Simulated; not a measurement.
# I(V) of Ta(100) / 3 layers CaO / Ta(100), part 2 of 2

How does Ta(100) / 3 layers CaO / Ta(100) conduct as the bias rises, and where does the voltage fall?

unnamed code; plane-wave DFT, PBE+D3(BJ), PAW files; relaxation of a short slab with its lowest layers held; PAW set soft_1 (the session's first sound run).

So far. Step 2 (Relaxing the junction's middle): The largest force component on a free atom ends at 0.021 eV/Å, under the tolerance of 0.03, after 7 steps.

## 3. The bias sweep

Bulk layers are now laid under and over the relaxed middle, so that the leads repeat exactly. The density is solved on a 6×6 mesh with one point along the slab's normal, since vacuum closes the cell; the transmission takes a finer 16×16 mesh, because tunnelling weighs small parts of the zone. The current is taken at 300 K, and the energy step of 0.036 eV resolves that Fermi function; the density is filled with the wider smearing of 0.1 eV, which the coarser mesh needs. The outer part of each lead acts as a reservoir.

This step: plane-wave DFT, PBE, PAW files; density and current solved under bias between two reservoirs (Landauer), middle relaxed in a short slab, bulk layers laid on; PAW set soft_1.

System of this step: Ta(100) / 3 layers CaO / Ta(100). The cell holds 35 atoms: 29 Ta, 3 O and 3 Ca. Its edges and angles: a = 3.303 Å, b = 3.303 Å, c = 67.549 Å, α = 90.0°, β = 90.0°, γ = 90.0°. It derives from CaO and Ta. Regions: left lead, 15 atoms (15 Ta); barrier, 6 atoms (3 O and 3 Ca); right lead, 14 atoms (14 Ta). Vacuum lies along c.

Input file input.yaml:

```yaml
crystal:
  lattice:
    - [3.30256, 0.0, 0.0]
    - [0.0, 3.30256, 0.0]
    - [0.0, 0.0, 67.5494474369]
  atoms:
    - { symbol: Ta, position: [0.0, 0.0, 0.1036277907] }
    - { symbol: Ta, position: [0.5, 0.5, 0.1280732904] }
    - { symbol: Ta, position: [0.0, 0.0, 0.1525187902] }
    - { symbol: Ta, position: [0.5, 0.5, 0.1769642899] }
    - { symbol: Ta, position: [0.0, 0.0, 0.2014097897] }
    - { symbol: Ta, position: [0.5, 0.5, 0.2258552894] }
    - { symbol: Ta, position: [0.0, 0.0, 0.2503007891] }
    - { symbol: Ta, position: [0.5, 0.5, 0.2747462889] }
    - { symbol: Ta, position: [0.0, 0.0, 0.2991917886] }
    - { symbol: Ta, position: [0.5, 0.5, 0.3236372884] }
    - { symbol: Ta, position: [0.0, 0.0, 0.3480827881] }
    - { symbol: Ta, position: [0.5, 0.5, 0.3725282879] }
    - { symbol: Ta, position: [0.0, 0.0, 0.3969737876] }
    - { symbol: Ta, position: [0.5, 0.5, 0.4213789277] }
    - { symbol: Ta, position: [0.0, 0.0, 0.4437611567] }
    - { symbol: O, position: [0.0, 0.0, 0.4760354646] }
    - { symbol: Ca, position: [0.5, 0.5, 0.4765581977] }
    - { symbol: O, position: [0.5, 0.5, 0.512142608] }
    - { symbol: Ca, position: [0.0, 0.0, 0.5121443273] }
    - { symbol: O, position: [0.0, 0.0, 0.5482501354] }
    - { symbol: Ca, position: [0.5, 0.5, 0.5477561553] }
    - { symbol: Ta, position: [0.0, 0.0, 0.5804846365] }
    - { symbol: Ta, position: [0.5, 0.5, 0.6030262124] }
    - { symbol: Ta, position: [0.0, 0.0, 0.6274717121] }
    - { symbol: Ta, position: [0.5, 0.5, 0.6519172119] }
    - { symbol: Ta, position: [0.0, 0.0, 0.6763627116] }
    - { symbol: Ta, position: [0.5, 0.5, 0.7008082114] }
    - { symbol: Ta, position: [0.0, 0.0, 0.7252537111] }
    - { symbol: Ta, position: [0.5, 0.5, 0.7496992109] }
    - { symbol: Ta, position: [0.0, 0.0, 0.7741447106] }
    - { symbol: Ta, position: [0.5, 0.5, 0.7985902103] }
    - { symbol: Ta, position: [0.0, 0.0, 0.8230357101] }
    - { symbol: Ta, position: [0.5, 0.5, 0.8474812098] }
    - { symbol: Ta, position: [0.0, 0.0, 0.8719267096] }
    - { symbol: Ta, position: [0.5, 0.5, 0.8963722093] }
kpoints:
  mp_grid: { grid: [6, 6, 1] }
hamiltonian:
  xc: pbe
  pseudopotentials: { kind: paw, paw: { folder: soft_1 } }
scf:
  occupations: { method: fermi_dirac, width: 0.1 }
  max_iter: 80
output:
  current_voltage:
    leads: [[5, 7], [28, 30]]
    bias: [0.25, 0.5, 1.0]
    kmesh: [16, 16]
    de: 0.036
    electrode_ends: [14, 21]
  write_potential: true
  write_density: true
  volumetric_format: npy
  elf: true
```

Launch:

```console
$ dft run input.yaml --threads 4 --pin off --max-ram 15360MiB --backend cpu --events-out ev --progress --plain --runs-dir out
```

Numbers of over 12 decimals in the logs are rounded to 6 here.

Output:

```text
[...]
Crystal: 35 atoms, lattice volume = 736.755 Å³
Basis set: ecut = 420 eV, 14569 PW (Γ)
Bands: 255, of which v1, the nominal top of the filled ones, is band 213 counted from 1 (212 counted from 0)
Symmetry: 8 space group operations
[...]
k-points: 10 of 36
[...]
SCF iter   1: F=—  HF=-295237.217351 eV  |F-HF|=—  |Δ(HF+E_count)|=         —  Δρ=6.61e-2  dr2=7.10e2  ethr=3.10e-3  ⟨swp⟩=12.8  Hψ=14219  notcnv=0  defer=12
[...]
SCF iter  14: F=-295221.339775 eV  HF=-295221.339775 eV  |F-HF|=4.14e-8  |Δ(HF+E_count)|=   5.01e-8  Δρ=2.39e-6  dr2=5.69e-8  ethr=2.35e-11  ⟨swp⟩=24.8  Hψ=10932  notcnv=0
SCF 1 converged in 14 iterations: F = -295221.339775 eV  dr2 = 5.69e-8
[...]
bias +0 V, iteration  1: dr2 4.52e-1 eV, mean Fermi level 13.7815 eV
bias +0 V, iteration  2: dr2 6.72e-3 eV, mean Fermi level 13.7798 eV
bias +0 V, iteration  3: dr2 7.10e-4 eV, mean Fermi level 13.7805 eV
bias +0 V, iteration  4: dr2 2.12e-4 eV, mean Fermi level 13.7805 eV
bias +0 V, iteration  5: dr2 2.38e-5 eV, mean Fermi level 13.7805 eV
bias +0 V, iteration  6: dr2 3.27e-6 eV, mean Fermi level 13.7805 eV
bias +0 V, iteration  7: dr2 1.09e-7 eV, mean Fermi level 13.7806 eV
bias +0 V, iteration  8: dr2 1.10e-8 eV, mean Fermi level 13.7806 eV
bias +0.25 V, iteration  1: dr2 3.64e2 eV, mean Fermi level 13.7851 eV
bias +0.25 V, iteration  2: dr2 6.25e1 eV, mean Fermi level 13.7780 eV
bias +0.25 V, iteration  3: dr2 1.63e-1 eV, mean Fermi level 13.7788 eV
bias +0.25 V, iteration  4: dr2 1.74e-3 eV, mean Fermi level 13.7788 eV
bias +0.25 V, iteration  5: dr2 8.74e-5 eV, mean Fermi level 13.7789 eV
bias +0.25 V, iteration  6: dr2 3.64e-5 eV, mean Fermi level 13.7789 eV
bias +0.25 V, iteration  7: dr2 4.35e-6 eV, mean Fermi level 13.7789 eV
bias +0.25 V, iteration  8: dr2 2.48e-7 eV, mean Fermi level 13.7789 eV
bias +0.25 V, iteration  9: dr2 8.29e-8 eV, mean Fermi level 13.7789 eV
bias +0.5 V, iteration  1: dr2 2.80e-1 eV, mean Fermi level 13.7762 eV
bias +0.5 V, iteration  2: dr2 6.60e-2 eV, mean Fermi level 13.7752 eV
bias +0.5 V, iteration  3: dr2 1.54e-2 eV, mean Fermi level 13.7749 eV
bias +0.5 V, iteration  4: dr2 5.43e-4 eV, mean Fermi level 13.7748 eV
bias +0.5 V, iteration  5: dr2 1.81e-5 eV, mean Fermi level 13.7748 eV
bias +0.5 V, iteration  6: dr2 9.64e-6 eV, mean Fermi level 13.7748 eV
bias +0.5 V, iteration  7: dr2 7.34e-7 eV, mean Fermi level 13.7748 eV
bias +0.5 V, iteration  8: dr2 1.88e-7 eV, mean Fermi level 13.7748 eV
bias +0.5 V, iteration  9: dr2 1.83e-8 eV, mean Fermi level 13.7748 eV
bias +1 V, iteration  1: dr2 2.83e-1 eV, mean Fermi level 13.7679 eV
bias +1 V, iteration  2: dr2 9.75e-2 eV, mean Fermi level 13.7639 eV
bias +1 V, iteration  3: dr2 3.02e-2 eV, mean Fermi level 13.7639 eV
bias +1 V, iteration  4: dr2 3.53e-3 eV, mean Fermi level 13.7636 eV
bias +1 V, iteration  5: dr2 1.75e-4 eV, mean Fermi level 13.7636 eV
bias +1 V, iteration  6: dr2 5.42e-5 eV, mean Fermi level 13.7637 eV
bias +1 V, iteration  7: dr2 1.01e-5 eV, mean Fermi level 13.7637 eV
bias +1 V, iteration  8: dr2 2.22e-6 eV, mean Fermi level 13.7636 eV
bias +1 V, iteration  9: dr2 4.24e-7 eV, mean Fermi level 13.7636 eV
bias +1 V, iteration 10: dr2 1.27e-7 eV, mean Fermi level 13.7636 eV
bias +1 V, iteration 11: dr2 3.73e-8 eV, mean Fermi level 13.7636 eV
transmission: 218 of 2160 steps passed
transmission: 432 of 2160 steps passed
[...]
transmission: 2160 of 2160 steps passed
[...]
SCF converged after 14 iterations
Free energy (F): -295221.339775 eV
[...]
Internal energy: -295220.043066 eV  (E = F + TS)
E sigma→0 (E₀):  -295220.691421 eV
Entropy (-TS):   -1.296709 eV (-37.049 meV/atom)
Fermi energy:    13.773823 eV
[...]
--- Band table (eV; the first three rows and the last of 10) ---
  k-point 0: bands = [... 209 lower, 14.5061, 14.5061, 14.5068, 14.5068, 14.5443, 14.5443, 14.5766, 14.5893, ... 38 higher]
  k-point 1: bands = [... 209 lower, 14.1691, 14.1821, 14.2106, 14.3440, 14.3587, 14.4071, 14.5034, 14.5260, ... 38 higher]
  k-point 2: bands = [... 209 lower, 13.8551, 13.9234, 13.9817, 14.0098, 14.0132, 14.0246, 14.0275, 14.1111, ... 38 higher]
  k-point 9: bands = [... 209 lower, 13.6538, 13.6538, 13.9414, 13.9414, 14.1201, 14.1201, 14.3673, 14.3673, ... 38 higher]
--- Current–voltage curve ---
  leads      : [5, 7] from 7.00 to 28.46 and [28, 30] from 40.73 to 60.55 Å, reservoirs outside 20.66 and 47.94
  electrodes : end at 29.98 and 39.21 Å
  density    : 392 bands, filled at a thermal energy of 1.000e-1 eV; current at 300 K
  bias (V)   current (A)   every other point   every other energy   edges, levels   drop (V)   electrons moved   misfit (meV)   iterations
        +0      0.0000e0            0.0000e0             0.0000e0        0.0000e0     +0.000            0.00e0           70.3   8
     +0.25     1.7632e-6           1.6854e-6            1.7661e-6       2.4233e-8     +0.239           2.13e-3           72.6   9
      +0.5     3.4003e-6           3.2810e-6            3.4016e-6       1.9358e-8     +0.484           6.38e-3           73.4   9
        +1     4.4325e-6           3.4794e-6            4.4266e-6       7.9592e-8     +0.977           1.46e-2           73.6   11
  At 0 V the conductance is 7.5935e-6 S, 6.9621e13 S/m².
```

The job ended after 19 min (4 threads of Intel Xeon Platinum 8488C (Sapphire Rapids), shared host; peak memory 7 GiB; 71 min of CPU time).

The column dr2 measures how far the density is from self-consistency, as an energy; F and HF (Harris–Foulkes) agree once it is small.

This run has no spin polarisation although its electron count is odd.

Numbers from this step:

```yaml
free_energy: -295221.3398 eV
energy_at_zero_smearing: -295220.6914 eV
fermi_energy: 13.77 eV
conductance_at_0_v: 6.96e13 S/m²
conductance_at_0_v_per_cell: 0.09801 G₀
current_at_0p25_v: 1.76e-6 A
voltage_drop_at_0p25_v: 0.2391 V
current_at_0p5_v: 3.40e-6 A
voltage_drop_at_0p5_v: 0.4844 V
current_at_1_v: 4.43e-6 A
voltage_drop_at_1_v: 0.9774 V
cell_area: 10.91 Å²
i_v_at_the_lowest_positive_bias_per_cell: 0.09103 G₀
```

Cell area 10.907 Å². Current through one cell, I against bias:

| bias (V) | current through one cell, I (μA) |
| --- | --- |
| 0.000 | 0 |
| 0.250 | 1.76 |
| 0.500 | 3.40 |
| 1.000 | 4.43 |

Curves for up to five of the biases; the window between the two Fermi levels is ±V/2. Table of transmission per spin, zone mean by energy, zero at the mean Fermi level; read off at these points:

| energy (eV) | 0 V | 0.25 V | 0.5 V | 1 V |
| --- | --- | --- | --- | --- |
| -0.792 | - | - | - | 0.0128 |
| -0.720 | - | - | - | 0.0111 |
| -0.648 | - | - | - | 0.0133 |
| -0.540 | - | - | 0.0212 | 0.0160 |
| -0.468 | - | - | 0.0239 | 0.0257 |
| -0.396 | - | 0.0313 | 0.0290 | 0.0448 |
| -0.324 | - | 0.0347 | 0.0348 | 0.0326 |
| -0.252 | 0.0399 | 0.0428 | 0.0488 | 0.0363 |
| -0.144 | 0.0658 | 0.0726 | 0.0863 | 0.0619 |
| -0.072 | 0.0842 | 0.0944 | 0.0649 | 0.0751 |
| 0.000 | 0.0915 | 0.0803 | 0.0911 | 0.0807 |
| 0.072 | 0.138 | 0.0992 | 0.101 | 0.0726 |
| 0.144 | 0.153 | 0.120 | 0.110 | 0.0727 |
| 0.252 | 0.155 | 0.138 | 0.129 | 0.0625 |
| 0.324 | - | 0.147 | 0.113 | 0.0557 |
| 0.396 | - | 0.157 | 0.127 | 0.0560 |
| 0.468 | - | - | 0.102 | 0.0541 |
| 0.540 | - | - | 0.0702 | 0.0500 |
| 0.648 | - | - | - | 0.0341 |
| 0.720 | - | - | - | 0.0297 |
| 0.792 | - | - | - | 0.0257 |

The open channels of the leads at 0 V, zone mean by energy, zero at the Fermi level:

| energy (eV) | channels left | channels right |
| --- | --- | --- |
| -0.288 | 3.23 | 3.25 |
| -0.252 | 3.07 | 3.01 |
| -0.216 | 2.90 | 2.93 |
| -0.180 | 2.90 | 2.87 |
| -0.144 | 2.78 | 2.78 |
| -0.108 | 2.81 | 2.71 |
| -0.072 | 2.67 | 2.61 |
| -0.036 | 2.57 | 2.57 |
| 0.000 | 2.62 | 2.59 |
| 0.036 | 2.59 | 2.59 |
| 0.072 | 2.46 | 2.40 |
| 0.108 | 2.37 | 2.34 |
| 0.144 | 2.26 | 2.23 |
| 0.180 | 2.07 | 2.07 |
| 0.216 | 2.01 | 2.01 |
| 0.252 | 2.00 | 2.00 |
| 0.288 | 1.96 | 1.93 |

Table of Hartree potential energy less that at 0 V, planar mean by z:

| z (Å) | 0.25 V (eV) | 0.5 V (eV) | 1 V (eV) |
| --- | --- | --- | --- |
| 0.0 | -0.00249 | -0.00681 | -0.0145 |
| 2.5 | 0.0642 | 0.127 | 0.251 |
| 5.0 | 0.121 | 0.240 | 0.475 |
| 7.5 | 0.123 | 0.244 | 0.483 |
| 10.0 | 0.123 | 0.244 | 0.483 |
| 12.5 | 0.123 | 0.244 | 0.483 |
| 15.0 | 0.122 | 0.242 | 0.480 |
| 17.5 | 0.119 | 0.238 | 0.473 |
| 20.0 | 0.120 | 0.239 | 0.473 |
| 22.5 | 0.117 | 0.235 | 0.471 |
| 25.0 | 0.121 | 0.238 | 0.470 |
| 27.5 | 0.110 | 0.229 | 0.448 |
| 30.0 | 0.105 | 0.234 | 0.484 |
| 32.5 | 0.0374 | 0.136 | 0.351 |
| 35.0 | -0.0365 | -0.0473 | -0.0184 |
| 37.5 | -0.0639 | -0.164 | -0.344 |
| 40.0 | -0.114 | -0.238 | -0.488 |
| 42.5 | -0.115 | -0.238 | -0.492 |
| 45.0 | -0.121 | -0.248 | -0.507 |
| 47.5 | -0.120 | -0.247 | -0.505 |
| 50.0 | -0.125 | -0.253 | -0.513 |
| 52.5 | -0.124 | -0.252 | -0.512 |
| 55.0 | -0.126 | -0.255 | -0.517 |
| 57.5 | -0.127 | -0.256 | -0.517 |
| 60.0 | -0.126 | -0.256 | -0.517 |
| 62.5 | -0.126 | -0.255 | -0.511 |
| 65.0 | -0.0706 | -0.143 | -0.286 |

ELF in the ca plane at fractional y = 0.000, with atoms of Ta and O and Ca within 0.2 Å of it. It is the smooth field of the valence electrons, not physical close to the nuclei.

Ten even steps from '0' (0.03) to '9' (0.85), each cell a mean:
```
48538879714999941897882584672342674761432674
86226999611799711699971268743553377632552377
32113565300133100356531123335664222234554222
33311111000000000011112333455555432355555532
44320000000000000000002344565445544565555543
22211333100000000133311222345555321245555321
54115888500476400588851145533663245423553245
78428989713999931798982487862442587852442587
17538648815999951884692671572332751661332660
```
Columns run along c (16.0 Å, from fractional 0.45 to 0.68 of the cell), rows up along a (3.3 Å). Atoms in or near the plane, at fractional coordinates: O at (0.48, 0.00), Ca at (0.51, 0.00), O at (0.55, 0.00), Ta at (0.58, 0.00), Ta at (0.63, 0.00), Ta at (0.68, 0.00).

Valence density in the ca plane at fractional y = 0.000, with atoms of Ta and O and Ca within 0.2 Å of it. It is the smooth field of the valence electrons, not physical close to the nuclei.

Ten even steps from '0' (0.0 e/Å³) to '9' (7.5 e/Å³), each cell a mean:
```
40000045531000255520147410026730003751015552
10000013310000023200012100012210001210002321
00000000000000000000000000000000000000000000
00000000000000000000000000000000000000000000
00000000000000000000000000000000000000000000
00000000000000000000000000000000000000000000
00000001100000011100000000001100000000001110
20000035520000145410024200024520002431014542
41000145541000255530169610037841004972025553
```
Columns run along c (16.0 Å, from fractional 0.36 to 0.59 of the cell), rows up along a (3.3 Å). Atoms in or near the plane, at fractional coordinates: Ta at (0.40, 0.00), Ta at (0.44, 0.00), O at (0.48, 0.00), Ca at (0.51, 0.00), O at (0.55, 0.00), Ta at (0.58, 0.00).

Electrostatic potential energy in the ca plane at fractional y = 0.000, with atoms of Ta and O and Ca within 0.2 Å of it. With pseudopotentials it is smooth inside the atoms' cores, unlike the true potential.

Values in eV, 5 rows by 16 columns, each cell a mean:
```
-28   3 -11   9 -31  -6   3  -8  -8 -35   6   2 -36   0  11 -30
  5  13  13  13   6  10  14  14  10   4  14  13   3  13  15   5
 14  14  13  13  12  13  13  13  14  14  15  15  14  15  15  14
 -3  12  10  12  -2   7  13  11   6  -6  12  10  -7  10  14  -4
-35  -2 -21   8 -40 -11  -2 -17 -12 -43   4  -2 -44  -3  10 -38
```
Columns run along c (16.0 Å, from fractional 0.45 to 0.68 of the cell; values clipped at the 3rd and 97th percentile), rows up along a (3.3 Å). Atoms in or near the plane, at fractional coordinates: O at (0.48, 0.00), Ca at (0.51, 0.00), O at (0.55, 0.00), Ta at (0.58, 0.00), Ta at (0.63, 0.00), Ta at (0.68, 0.00).

The biased cycles converged, and the potential of a lead differs from one period to the next by at most 74 meV, more than the few hundredths of an eV wanted.

By hand: at 1 V the transmission averages 0.0575 per spin between −V/2 and V/2, so I ≈ G0 T V = 7.748×10⁻⁵ S × 0.0575 × 1 V = 4.5e-6 A, against 4.4e-6 A from the program's sum.

## 4. Slope of the curve

This step: plane-wave DFT, PBE, PAW files; density and current solved under bias between two reservoirs (Landauer), differences of the sweep; PAW set soft_1.

dI/dV by differences against bias:

| bias (V) | dI/dV by differences (G0 a cell) |
| --- | --- |
| 0.125 | 0.0910 |
| 0.375 | 0.0845 |
| 0.750 | 0.0266 |

## 5. Results

```yaml
conductance_at_0_v: 7.0e13 S/m²
current_density_at_0p25_v: 1.62e13 A/m²
current_density_at_0p5_v: 3.12e13 A/m²
current_density_at_1_v: 4.06e13 A/m²
voltage_drop_at_1_v: 0.977 V
```

In words: The junction passes 4.1e13 A/m² at 1 V and has a conductance of 7.0e13 S/m² at 0 V. With 0.098 G0 per surface cell the junction lies between tunnelling and contact. 97.7 % of the bias falls between the cuts in the two leads at 1 V, the rest at the reservoirs. I/V changes by a factor of 0.63 from 0.25 to 1 V: the curve is sublinear. The leads' potential fails to repeat by up to 74 meV, more than the few hundredths of an eV wanted. On every other k-point the current differs by up to 22 % (at 1 V), so the mesh isn't converged. A semilocal functional makes the barrier's gap too small, which is expected to leave the current too high. Spin-orbit coupling is left out, which matters for Ta. The CaO is strained by -2.9 % in plane.

[Logs are printed without paths, hosts, clocks, repeated set-up lines and the standing remarks that a program may print on its own settings, such as how far it seeks lower states.]

[Hosts, paths, dates, database ids (printed as entryN), source tags and the programs' standing remarks are cut or masked in the printed files.]
